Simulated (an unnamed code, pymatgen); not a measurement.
# Indexing a powder pattern

The list is the powder pattern of one crystalline phase, taken with neutrons of λ = 2.41 Å. Its formula is YTlBi2. Its calculated density is 9.55 g/cm³.

Calculated pattern (pymatgen): kinematic powder neutron diffraction, constant wavelength, bound coherent scattering lengths of natural elements, Lorentz factor 1/(sin² θ cos θ), nuclear scattering alone, no thermal factor. Listed are lines of intensity 1 or more between 5° and 90°.

```
2θ (°)      I
38.945    4.4
48.596   21.8
50.197  100.0
58.415    7.6
63.281   37.1
67.283    1.6
76.227    1.2
76.858    3.1
83.628   40.5
84.234    8.0
```

Find the lattice, the cell and the symmetry.

The lines index on tetragonal axes, where 1/d² = (h² + k²)/a² + l²/c². Least squares over the listed lines gives 1/a² = 0.047381 and 1/c² = 0.007288 Å⁻².

| 2θ (°) | 1/d² obs | hkl | 1/d² calc |
| --- | --- | --- | --- |
| 38.945 | 0.07653 | 102 | 0.07653 |
| 48.596 | 0.11661 | 004 | 0.11661 |
| 50.197 | 0.12391 | 112 | 0.12391 |
| 58.415 | 0.16399 | 104 | 0.16399 |
| 63.281 | 0.18952 | 200 | 0.18952 |
| 67.283 | 0.21137 | 114 | 0.21137 |
| 76.227 | 0.26237 | 006 | 0.26237 |
| 76.858 | 0.26605 | 212 | 0.26605 |
| 83.628 | 0.30613 | 204 | 0.30613 |
| 84.234 | 0.30975 | 106 | 0.30975 |

Cell: a = 4.5941 Å, c = 11.7137 Å; volume 247.2 Å³.

A caution: the listed lines alone also index on a primitive cell 2 times smaller. The lines that need the cell above are too weak to be listed or lie outside the range, so it follows only from the chemistry or from better data.

In the true cell: In the true structure no condition holds for general hkl: the lattice is primitive. Further conditions: hk0: h+k=2n (conditions on zones mark glide planes, those on rows screw axes). Absences alone leave P4/n and P4/nmm; intensities must choose among them. The listed lines don't settle it: they also obey conditions that the true group lacks (for one, 0kl: l=2n; hhl: l=2n), since the lines that break them are weak, overlapped or out of range. Groups such as P4/ncc, P4cc, P4/mcc, P4_2/nmc, P4_2/ncm, P-42_1c, P4_2cm and P-4c2, each with conditions of its own, can't be excluded from this list.

Z = ρV/(1.6605 M) = 9.55 × 247.2/(1.6605 × 711.25) = 2.00, so Z = 2.

The structure behind the pattern is YTlBi2 in P4/nmm (no. 129, origin choice 1):

```csv
site,atom,x,y,z
2b,Bi,1/2,1/2,1/2
2c,Bi,1/2,0,0.2312
2a,Tl,1/2,1/2,0
2c,Y,1/2,0,0.7129
```

A made-up structure: cell and coordinates come from a PBE relaxation of a made-up starting structure.

Run times and hardware (YTlBi2), all on 4 threads of Intel Xeon Platinum 8375C at 2.90GHz (Ice Lake), shared host:

| program | run | level | atoms | k-mesh | cutoff | wall time |
| --- | --- | --- | --- | --- | --- | --- |
| pymatgen | neutron powder pattern | – | – | – | – | 1.3 s |
| unnamed code | cell relaxation | PBE | 8 | 6×6×3 | 420 eV | 28 s |

[Logs are printed without paths, hosts, clocks, repeated set-up lines and the standing remarks that a program may print on its own settings, such as how far it seeks lower states.]

[A formula made up here can match a known compound.]
